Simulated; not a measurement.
Computed results, one entry a study.

```
! title: In2STe monolayer in a perpendicular field
! method: plane-wave DFT, PBE-D3(BJ), built-in PAW (and 1 further level or step)
! program: unnamed code
! settings of one run: cutoff 420 eV, 12×12×1 k-mesh, smearing width 0.02585 eV, 1 layers, stack In2STe monolayer
! cost: 4 runs, 57 s in all on 2 threads of AMD EPYC 9R45, shared host (the runs of this entry)
! notes: The program’s warnings: xc potential rough in thin density. Semilocal functionals give gaps that are too small, and excitons are not included. Spin-orbit coupling is left out, which matters for the bands of elements this heavy.
! gap without field: 0.859 eV
! ionisation energy, upper face: 5.58 eV
! electron affinity, upper face: 4.72 eV
! step between the vacuum levels: 0.499 eV
! equivalent conductor thickness, atoms held: 7.37 Å
CELL_PARAMETERS angstrom
4.09879 0.00000 0.00000
-2.04939 3.54965 0.00000
0.00000 0.00000 23.37455
ATOMIC_POSITIONS crystal
Te 0.33333 0.66667 0.38503
In 0.00000 0.00000 0.45006
In 0.00000 0.00000 0.56959
S 0.33333 0.66667 0.61497
```

[Logs are printed without paths, hosts, clocks, repeated set-up lines and the standing remarks that a program may print on its own settings, such as how far it seeks lower states.]

[Hosts, paths, dates, database ids (printed as entryN), source tags and the programs' standing remarks are cut or masked in the printed files.]

[Maps of the electrostatic potential energy from the program leave out the sawtooth potential of an applied field or a dipole correction, so their vacuum need not be flat; planar profiles and work functions include it.]
